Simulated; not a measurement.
**Simulated STM of Au(110)-(2x1)-Bi, hollow site**

Wanted: filled- and empty-state images of Au(110)-(2x1)-Bi, hollow site.

Program: an electronic-structure code. Level of theory: plane-wave DFT, PBE, built-in PAW, in the first sound run; inputs show where later runs differ. Results are calculated unless marked as measured.

## Step 1: Starting point

The cell holds 11 atoms: 10 Au and 1 Bi. Its edges and angles: a = 4.080 Å, b = 5.770 Å, c = 24.235 Å, α = 90.0°, β = 90.0°, γ = 90.0°. Vacuum lies along c.

## Step 2: Relaxing the slab

The structure is relaxed first, because levels and dipoles at a surface follow the positions of the outer atoms.

Input file input.yaml:

```yaml
crystal:
  lattice:
    - [4.08, 0.0, 0.0]
    - [0.0, 5.7699913345, 0.0]
    - [0.0, 0.0, 24.234854468]
  atoms:
    - { symbol: Au, position: [0.0, 0.0, 0.350734518] }
    - { symbol: Au, position: [0.0, 0.5, 0.350734518] }
    - { symbol: Au, position: [0.5, 0.25, 0.4102561394] }
    - { symbol: Au, position: [0.5, 0.75, 0.4102561394] }
    - { symbol: Au, position: [0.0, 0.0, 0.4697777609] }
    - { symbol: Au, position: [0.0, 0.5, 0.4697777609] }
    - { symbol: Au, position: [0.5, 0.25, 0.5292993823] }
    - { symbol: Au, position: [0.5, 0.75, 0.5292993823] }
    - { symbol: Au, position: [0.0, 0.0, 0.5888210038] }
    - { symbol: Au, position: [0.0, 0.5, 0.5888210038] }
    - { symbol: Bi, position: [0.5, 0.25, 0.649265482] }
kpoints:
  mp_grid: { grid: [7, 5, 1] }
hamiltonian:
  xc: pbe
scf:
  occupations: { method: fermi_dirac, width: 0.1 }
  convergence: { dr2_threshold: 1.0e-08 }
efield:
  axis: 3
  dipole_correction: true
  ramp_position: 0.97
  ramp_width: 0.06
relax:
  f_tol: 0.015
  max_steps: 90
  constraints: [{ sites: [0, 1, 2, 3] }]
output:
  write_potential: true
  write_density: true
  volumetric_format: npy
```

Launch:

```bash
$ dft run input.yaml --threads 4 --pin off --max-ram 12288MiB --backend cpu --events-out ev --progress --plain --runs-dir out
```

Numbers of over 12 decimals in the logs are rounded to 6 here.

The program printed:

```text
Engine: dft, aarch64-unknown-linux-gnu
Pseudopotentials: kind: paw
Pseudopotential: Au, paw, valence charge 19, recommended cutoff 420 eV (normal), Au.paw
Pseudopotential: Bi, paw, valence charge 15, recommended cutoff 420 eV (normal), Bi.paw
Functional definition: PBE
  parameter kappa = 0.804
  parameter beta = 0.066725
  exchange = pbe_x(kappa = kappa, mu = beta*pi^2/3)
  correlation = pbe_c(beta = beta)
Crystal: 11 atoms, lattice volume = 570.526 Å³
Basis set: ecut = 420 eV, 11183 PW (Γ), exchange–correlation on 60×80×324 points (8 copies of the dense FFT grid, shifted against one another)
Bands: 123, of which v1, the nominal top of the filled ones, is band 103 counted from 1 (102 counted from 0)
Symmetry: 4 space group operations
Space group: Pmm2 (ITA 25), of the structure as read, at distance tolerance 8.3e-5 Å
k-points: 12 of 35
Non-local potential: Au, projectors of the file, l = 0: 3, l = 1: 2, l = 2: 2, l = 3: 1
Non-local potential: Bi, projectors of the file, l = 0: 2, l = 1: 2, l = 2: 2, l = 3: 2
PAW form: soft (Blöchl's): semilocal exchange-correlation on the pseudo side does not see the compensation charge
PAW one-centre angular grid: Au, 590 points (default); XC on 64 Gauss nodes
PAW one-centre angular grid: Bi, 590 points (default); XC on 64 Gauss nodes
Initial density: superposition of atomic densities (neutral atoms: chi_scale 0, normalization atom), corrected by the library's trained network
Initial wavefunctions: pseudopotential atomic-orbital guess
Functional: x = pbe(κ = 0.804, μ = 0.219515), c = pbe(β = 0.066725)
SCF iter   1: F=—  HF=-143887.616270 eV  |F-HF|=—  |Δ(HF+E_count)|=         —  Δρ=2.39e-3  dr2=4.91e-1  ethr=1.77e-3  p=0.096 e·Å  D=3.03e-2 V/Å  ΔV_dip=-0.74 eV  dr2_dipole=1.41e-1  V_vac-E_F(+/−)=3.75/4.49 eV  ⟨swp⟩=7.4  Hψ=6057  notcnv=0  defer=58
efield: sawtooth ramp at fractional position 0.9700 (set: `efield.ramp_position`, or a place that a band, a saddle search or an elastic batch's reference lends), width 0.0600; the density the first Hamiltonian is built on has a dipole p = 0.096 e·Å; the dipole correction subtracts the counter field D = 3.03e-2 V/Å, which shifts the + side's vacuum level by -0.74 eV against the − side's; the planar-averaged density in the ramp window peaks in size at 7.4e-6 e/Å³
preconditioner: auto → LDOS  [metal: Δε(μ)=0.103 eV  Ē_g=9.904 eV  σ=0.100 eV  W_gap=0.25  n_scr=126 (ndim 8)  ℏωp=17.4 eV  f_vac=0.598  D(μ)=4.21/eV (n_scr^D=14)  β→1.0]
SCF iter   2: F=—  HF=-143887.624479 eV  |F-HF|=—  |Δ(HF+E_count)|=   8.21e-3  Δρ=1.68e-3  dr2=4.21e-2  ethr=2.39e-4  p=0.144 e·Å  D=4.57e-2 V/Å  ΔV_dip=-1.11 eV  dr2_dipole=3.95e-3  V_vac-E_F(+/−)=3.86/4.97 eV  ⟨swp⟩=2.3  Hψ=2356  notcnv=0  defer=105
SCF iter   3: F=—  HF=-143887.620233 eV  |F-HF|=—  |Δ(HF+E_count)|=   4.25e-3  Δρ=7.75e-4  dr2=7.57e-3  ethr=2.05e-5  p=0.133 e·Å  D=4.20e-2 V/Å  ΔV_dip=-1.02 eV  dr2_dipole=6.08e-4  V_vac-E_F(+/−)=3.85/4.87 eV  ⟨swp⟩=2.0  Hψ=2191  notcnv=0  defer=105
SCF iter   4: F=—  HF=-143887.618650 eV  |F-HF|=—  |Δ(HF+E_count)|=   1.58e-3  Δρ=1.35e-4  dr2=2.04e-4  ethr=3.70e-6  p=0.137 e·Å  D=4.34e-2 V/Å  ΔV_dip=-1.05 eV  dr2_dipole=2.41e-5  V_vac-E_F(+/−)=3.85/4.90 eV  ⟨swp⟩=2.0  Hψ=2176  notcnv=0  defer=105
SCF iter   5: F=—  HF=-143887.618634 eV  |F-HF|=—  |Δ(HF+E_count)|=   1.61e-5  Δρ=3.38e-5  dr2=8.28e-6  ethr=9.94e-8  p=0.137 e·Å  D=4.34e-2 V/Å  ΔV_dip=-1.05 eV  dr2_dipole=3.10e-7  V_vac-E_F(+/−)=3.85/4.91 eV  ⟨swp⟩=3.6  Hψ=3055  notcnv=0  defer=105
SCF iter   6: F=—  HF=-143887.619176 eV  |F-HF|=—  |Δ(HF+E_count)|=   5.42e-4  Δρ=1.23e-5  dr2=9.79e-7  ethr=4.04e-9  p=0.137 e·Å  D=4.35e-2 V/Å  ΔV_dip=-1.05 eV  dr2_dipole=4.18e-9  V_vac-E_F(+/−)=3.85/4.91 eV  ⟨swp⟩=2.0  Hψ=2186  notcnv=0  defer=105
SCF iter   7: F=—  HF=-143887.619178 eV  |F-HF|=—  |Δ(HF+E_count)|=   1.12e-6  Δρ=4.08e-6  dr2=1.00e-7  ethr=4.78e-10  p=0.137 e·Å  D=4.35e-2 V/Å  ΔV_dip=-1.05 eV  dr2_dipole=1.57e-10  V_vac-E_F(+/−)=3.85/4.91 eV  ⟨swp⟩=2.8  Hψ=2890  notcnv=0  defer=105
SCF iter   8: F=-143887.619178 eV  HF=-143887.619178 eV  |F-HF|=2.93e-8  |Δ(HF+E_count)|=   2.06e-7  Δρ=1.12e-6  dr2=9.82e-9  ethr=4.88e-12  p=0.137 e·Å  D=4.35e-2 V/Å  ΔV_dip=-1.05 eV  dr2_dipole=3.48e-10  V_vac-E_F(+/−)=3.85/4.91 eV  ⟨swp⟩=9.0  Hψ=11694  notcnv=0
SCF 1 converged in 8 iterations: F = -143887.619178 eV  dr2 = 9.82e-9
  greatest PAW one-centre occupation: 1.000 electrons in one spin orbital (limit 2), on the Au atom at site 2 (counted from 0), in its partial waves of l = 0
relax step   1: F+E_penalty+E_count = -143887.61917776 eV  Δ(F+E_penalty+E_count) = +0.000e0 eV  max|allowed force component| = 6.928e-1 eV/Å  Δτ_max = 0.0000 Å  (8 SCF iters, accepted)
Initial density: handed on by an earlier stage of this run
Initial wavefunctions: those handed on with the density
iter 1 solved again at ethr=6.64e-5 eV; its pass at ethr=3.10e-3 eV (dr2=1.36e-1 eV) is discarded
SCF iter   1: F=—  HF=-143887.838459 eV  |F-HF|=—  |Δ(HF+E_count)|=         —  Δρ=5.52e-3  dr2=1.42e-1  ethr=6.64e-5  p=0.137 e·Å  D=4.35e-2 V/Å  ΔV_dip=-1.05 eV  dr2_dipole=1.26e-4  V_vac-E_F(+/−)=3.89/4.94 eV  ⟨swp⟩=1.8  Hψ=6062  notcnv=0  defer=97
efield: sawtooth ramp at fractional position 0.9700 (set: `efield.ramp_position`, or a place that a band, a saddle search or an elastic batch's reference lends), width 0.0600; the density the first Hamiltonian is built on has a dipole p = 0.137 e·Å; the dipole correction subtracts the counter field D = 4.35e-2 V/Å, which shifts the + side's vacuum level by -1.05 eV against the − side's; the planar-averaged density in the ramp window peaks in size at 4.5e-6 e/Å³
preconditioner: auto → LDOS  [metal: Δε(μ)=0.062 eV  Ē_g=9.839 eV  σ=0.100 eV  W_gap=0.15  n_scr=126 (ndim 8)  ℏωp=17.4 eV  f_vac=0.593  D(μ)=4.28/eV (n_scr^D=14)  β→1.0]
SCF iter   2: F=—  HF=-143887.844631 eV  |F-HF|=—  |Δ(HF+E_count)|=   6.17e-3  Δρ=3.38e-3  dr2=2.05e-1  ethr=6.64e-5  p=0.136 e·Å  D=4.31e-2 V/Å  ΔV_dip=-1.05 eV  dr2_dipole=2.42e-2  V_vac-E_F(+/−)=3.87/4.91 eV  ⟨swp⟩=2.1  Hψ=2631  notcnv=0  defer=97
SCF iter   3: F=—  HF=-143887.803541 eV  |F-HF|=—  |Δ(HF+E_count)|=   4.11e-2  Δρ=6.48e-4  dr2=5.17e-3  ethr=6.64e-5  p=0.133 e·Å  D=4.23e-2 V/Å  ΔV_dip=-1.03 eV  dr2_dipole=1.37e-3  V_vac-E_F(+/−)=3.89/4.92 eV  ⟨swp⟩=2.0  Hψ=2580  notcnv=0  defer=97
SCF iter   4: F=—  HF=-143887.803607 eV  |F-HF|=—  |Δ(HF+E_count)|=   6.67e-5  Δρ=3.64e-4  dr2=1.50e-3  ethr=2.52e-6  p=0.133 e·Å  D=4.22e-2 V/Å  ΔV_dip=-1.02 eV  dr2_dipole=4.89e-5  V_vac-E_F(+/−)=3.89/4.91 eV  ⟨swp⟩=2.8  Hψ=2768  notcnv=0  defer=97
[...]
SCF iter   8: F=—  HF=-143887.869137 eV  |F-HF|=—  |Δ(HF+E_count)|=   3.21e-7  Δρ=1.57e-6  dr2=3.25e-8  ethr=1.17e-10  p=0.136 e·Å  D=4.32e-2 V/Å  ΔV_dip=-1.05 eV  dr2_dipole=1.06e-8  V_vac-E_F(+/−)=3.88/4.93 eV  ⟨swp⟩=2.0  Hψ=2125  notcnv=0  defer=105
SCF iter   9: F=-143887.869137 eV  HF=-143887.869137 eV  |F-HF|=1.21e-8  |Δ(HF+E_count)|=   1.09e-8  Δρ=6.19e-7  dr2=4.00e-9  ethr=4.88e-12  p=0.136 e·Å  D=4.32e-2 V/Å  ΔV_dip=-1.05 eV  dr2_dipole=8.93e-10  V_vac-E_F(+/−)=3.88/4.93 eV  ⟨swp⟩=10.4  Hψ=10594  notcnv=0
SCF 3 converged in 9 iterations: F = -143887.869137 eV  dr2 = 4.00e-9
  greatest PAW one-centre occupation: 1.000 electrons in one spin orbital (limit 2), on the Au atom at site 7 (counted from 0), in its partial waves of l = 0
relax step   3: F+E_penalty+E_count = -143887.86913733 eV  Δ(F+E_penalty+E_count) = -6.532e-2 eV  max|allowed force component| = 9.075e-2 eV/Å  Δτ_max = 0.1213 Å  (9 SCF iters, accepted)
[...]
relax step   4: F+E_penalty+E_count = -143887.87239660 eV  Δ(F+E_penalty+E_count) = -3.259e-3 eV  max|allowed force component| = 4.152e-2 eV/Å  Δτ_max = 0.0210 Å  (7 SCF iters, accepted)
SCF iter   1: F=—  HF=-143887.872287 eV  |F-HF|=—  |Δ(HF+E_count)|=         —  Δρ=2.37e-4  dr2=2.20e-4  ethr=2.24e-6  p=0.137 e·Å  D=4.35e-2 V/Å  ΔV_dip=-1.06 eV  dr2_dipole=1.45e-5  V_vac-E_F(+/−)=3.88/4.94 eV  ⟨swp⟩=3.0  Hψ=2843  notcnv=0  defer=99
efield: sawtooth ramp at fractional position 0.9700 (set: `efield.ramp_position`, or a place that a band, a saddle search or an elastic batch's reference lends), width 0.0600; the density the first Hamiltonian is built on has a dipole p = 0.137 e·Å; the dipole correction subtracts the counter field D = 4.35e-2 V/Å, which shifts the + side's vacuum level by -1.06 eV against the − side's; the planar-averaged density in the ramp window peaks in size at 5.3e-6 e/Å³
preconditioner: auto → LDOS  [metal: Δε(μ)=0.045 eV  Ē_g=9.780 eV  σ=0.100 eV  W_gap=0.11  n_scr=126 (ndim 8)  ℏωp=17.4 eV  f_vac=0.588  D(μ)=4.46/eV (n_scr^D=14)  β→1.0]
SCF iter   2: F=—  HF=-143887.872281 eV  |F-HF|=—  |Δ(HF+E_count)|=   6.22e-6  Δρ=1.12e-4  dr2=1.20e-4  ethr=1.07e-7  p=0.138 e·Å  D=4.36e-2 V/Å  ΔV_dip=-1.06 eV  dr2_dipole=3.63e-6  V_vac-E_F(+/−)=3.88/4.94 eV  ⟨swp⟩=2.9  Hψ=3100  notcnv=0  defer=99
SCF iter   3: F=—  HF=-143887.872240 eV  |F-HF|=—  |Δ(HF+E_count)|=   4.06e-5  Δρ=2.41e-5  dr2=3.75e-6  ethr=5.88e-8  p=0.138 e·Å  D=4.37e-2 V/Å  ΔV_dip=-1.06 eV  dr2_dipole=6.84e-8  V_vac-E_F(+/−)=3.88/4.94 eV  ⟨swp⟩=2.0  Hψ=2418  notcnv=0  defer=99
SCF iter   4: F=—  HF=-143887.872749 eV  |F-HF|=—  |Δ(HF+E_count)|=   5.08e-4  Δρ=7.49e-6  dr2=5.40e-7  ethr=1.83e-9  p=0.138 e·Å  D=4.37e-2 V/Å  ΔV_dip=-1.06 eV  dr2_dipole=9.42e-10  V_vac-E_F(+/−)=3.88/4.94 eV  ⟨swp⟩=2.9  Hψ=2807  notcnv=0  defer=99
SCF iter   5: F=—  HF=-143887.872749 eV  |F-HF|=—  |Δ(HF+E_count)|=   4.23e-8  Δρ=2.11e-6  dr2=3.77e-8  ethr=2.63e-10  p=0.138 e·Å  D=4.37e-2 V/Å  ΔV_dip=-1.06 eV  dr2_dipole=5.12e-9  V_vac-E_F(+/−)=3.88/4.94 eV  ⟨swp⟩=2.4  Hψ=2253  notcnv=0  defer=99
SCF iter   6: F=-143887.872749 eV  HF=-143887.872749 eV  |F-HF|=7.83e-9  |Δ(HF+E_count)|=   4.83e-8  Δρ=6.44e-7  dr2=5.54e-9  ethr=4.88e-12  p=0.138 e·Å  D=4.37e-2 V/Å  ΔV_dip=-1.06 eV  dr2_dipole=6.10e-10  V_vac-E_F(+/−)=3.88/4.94 eV  ⟨swp⟩=10.2  Hψ=10572  notcnv=0
SCF 5 converged in 6 iterations: F = -143887.872749 eV  dr2 = 5.54e-9
relax step   5: F+E_penalty+E_count = -143887.87274867 eV  Δ(F+E_penalty+E_count) = -3.521e-4 eV  max|allowed force component| = 8.632e-3 eV/Å  Δτ_max = 0.0098 Å  (6 SCF iters, accepted)
NSCF: frozen V_eff on 12 k-points
the band table was solved once a step of the walk had ended and its energy, with any forces and stress, was formed, with the checks that follow a solve (8051 applications of the Hamiltonian). They found nothing against the state; the energy, forces and stress were not computed again (output.eigenvalues in the input reference)
WARN: The output density's exchange-correlation potential varies sharply where the density is thin. Do not read a vacuum level from v_tot or v_xc, or from such a field of the output density. On a cell that repeats whose density bears no net charge and no dipole along the vacuum's axis use v_es (v_loc + v_h of the components); under efield.dipole_correction with no amplitude use v_es + v_field, which holds any externa [...]
SCF converged after 6 iterations
Free energy (F): -143887.872749 eV
Harris-Foulkes:  -143887.872749 eV  (|F-HF|=7.83e-9)
Internal energy: -143887.729844 eV  (E = F + TS)
E sigma→0 (E₀):  -143887.801296 eV
Entropy (-TS):   -0.142905 eV (-12.991 meV/atom)
Fermi energy:    3.869876 eV
Dipole field:    D = 0.043640 V/Å  (p = 0.137593 e·Å, saw-weighted, corrected)
Work function:   Φ+ = 3.8815 eV   Φ− = 4.9391 eV
Levels:          The Fermi level and band energies are counted from a zero that moves with the ramp; work functions are not
--- Per-component energies (eV) ---
  E_band       = -5388.748470
  E_kinetic    = 6343.513912
  E_local      = -301926.643520  (includes V_loc(G=0)·N_el)
  E_nonlocal   = 1303.162161
  E_hartree    = 147840.560936
  E_xc         = -2424.639510
  E_vxc        = -2886.982730  (∫ρ·V_xc dr)
  E_paw        = -107732.153598  (= ΣΔE_a)
  E_vpaw       = -3905.491439  (= ΣTr[D̂ρ^β])
  E_aug_tail   = 0.013949  (compensation charges beyond the density's cutoff)
  E_efield     = 0.003002  (sawtooth field / dipole correction)
  E_vefield    = 2.550117  (∫n·V_field dr)
  E_ewald      = 112708.452823
  E_smearing   = -0.142905  (= −TS)
  E_closure    = 0.000000  (closes the sum)
  Σ components = -143887.872749   (vs F -143887.872749, Δ=0.00e0)
--- Forces (eV/Å), atoms counted from 1 ---
  atom   1  Au    -0.00000000     0.05915176     0.23746984
  atom   2  Au     0.00000000    -0.05915176     0.23746984
  atom   3  Au    -0.00000000    -0.00000000    -0.18359587
  atom   4  Au    -0.00000000     0.00000000    -0.29099885
  atom   5  Au     0.00000000     0.00061867     0.00092630
  atom   6  Au    -0.00000000    -0.00061867     0.00092630
  atom   7  Au    -0.00000000     0.00000000    -0.00235803
  atom   8  Au    -0.00000000     0.00000000     0.00001952
  atom   9  Au    -0.00000000    -0.00048766     0.00438039
  atom  10  Au     0.00000000     0.00048766     0.00438039
  atom  11  Bi    -0.00000000     0.00000000    -0.00863196
  max |Σ_I F_I| component: 1.21e-5 eV/Å
--- Band table (eV; the first three rows and the last of 12) ---
  k-point 0: bands = [... 99 lower, 3.3921, 3.4032, 4.0233, 4.0461, 4.1723, 4.5724, 4.9063, 5.1581, ... 16 higher]
  k-point 1: bands = [... 99 lower, 2.3163, 2.5372, 3.0297, 4.0461, 4.7630, 5.2650, 5.5185, 6.1589, ... 16 higher]
  k-point 2: bands = [... 99 lower, 2.1086, 2.2148, 2.7750, 3.9920, 5.1393, 5.7541, 6.0451, 6.8137, ... 16 higher]
  k-point 11: bands = [... 99 lower, 2.5660, 2.9912, 3.1782, 3.5889, 3.8838, 4.3306, 4.6501, 5.2772, ... 16 higher]
--- Relaxed structure (5 steps of the walk, 5 accepted, 0 SCFs on fresh bases) ---
  F+E_penalty+E_count = -143887.87274867 eV   max|allowed force component| = 8.632e-3 eV/Å
  atoms:
    - { symbol: Au, position: [0.0, 0.0, 0.350734518] }
    - { symbol: Au, position: [0.0, 0.500000, 0.350734518] }
    - { symbol: Au, position: [0.5, 0.250000, 0.4102561394] }
    - { symbol: Au, position: [0.5, 0.750000, 0.4102561394] }
    - { symbol: Au, position: [3.2376524787275523e-19, -0.00412416, 0.474641] }
    - { symbol: Au, position: [-3.237652478727535e-19, 0.504124, 0.474641] }
    - { symbol: Au, position: [0.5, 0.250000, 0.532883] }
    - { symbol: Au, position: [0.5, 0.750000, 0.540879] }
    - { symbol: Au, position: [6.617162201168967e-19, -0.00842901, 0.601428] }
    - { symbol: Au, position: [-6.617162201168904e-19, 0.508429, 0.601428] }
    - { symbol: Bi, position: [0.5, 0.250000, 0.658980] }
```

Elapsed: 2.2 min, on 4 threads of Arm Neoverse V1, shared host; peak memory 2 GiB.

Relaxation path:

```tsv
step	energy less that of the first step (eV)	largest force component (eV/Å)
1	0.0000	0.6928
2	-0.1846	0.6031
3	-0.2500	0.0907
4	-0.2532	0.0415
5	-0.2536	0.0086
```

The run keeps the 4 symmetry operations that it works with, so distortions that break them were not tested.

The atoms that moved most (Å):

```tsv
atom	dx	dy	dz	length
Au10	0.000	0.049	0.306	0.309
Au9	0.000	-0.049	0.306	0.309
Au8	0.000	0.000	0.281	0.281
Bi11	0.000	0.000	0.235	0.235
Au5	0.000	-0.024	0.118	0.120
Au6	0.000	0.024	0.118	0.120
Au7	0.000	0.000	0.087	0.087
```

The relaxed structure:

```cif
data_structure
_symmetry_space_group_name_H-M 'P 1'
_symmetry_Int_Tables_number 1
_cell_length_a 4.0800
_cell_length_b 5.7700
_cell_length_c 24.2349
_cell_angle_alpha 90.000
_cell_angle_beta 90.000
_cell_angle_gamma 90.000
_cell_volume 570.53
loop_
_atom_site_label
_atom_site_type_symbol
_atom_site_fract_x
_atom_site_fract_y
_atom_site_fract_z
_atom_site_occupancy
Au1 Au 0.00000 0.00000 0.35073 1
Au2 Au 0.00000 0.50000 0.35073 1
Au3 Au 0.50000 0.25000 0.41026 1
Au4 Au 0.50000 0.75000 0.41026 1
Au5 Au 0.00000 0.99588 0.47464 1
Au6 Au 0.00000 0.50412 0.47464 1
Au7 Au 0.50000 0.25000 0.53288 1
Au8 Au 0.50000 0.75000 0.54088 1
Au9 Au 0.00000 0.99157 0.60143 1
Au10 Au 0.00000 0.50843 0.60143 1
Bi11 Bi 0.50000 0.25000 0.65898 1
```

This step gave:

```
energy at zero smearing        : -143887.8013 eV
work function, upper face      : 3.882 eV
work function, lower face      : 4.939 eV
dipole along the normal        : 0.1376 e·Å
step between the vacuum levels : -1.058 eV
```

The relaxation took 5 steps and lowered the energy by 0.25 eV; the largest force on the free atoms ends at 0.0086 eV/Å.

The work function of the upper face is 3.88 eV.

[end of part 1 of 4]

[Logs are printed without paths, hosts, clocks, repeated set-up lines and the standing remarks that a program may print on its own settings, such as how far it seeks lower states.]

[Hosts, paths, dates, database ids (printed as entryN), source tags and the programs' standing remarks are cut or masked in the printed files.]
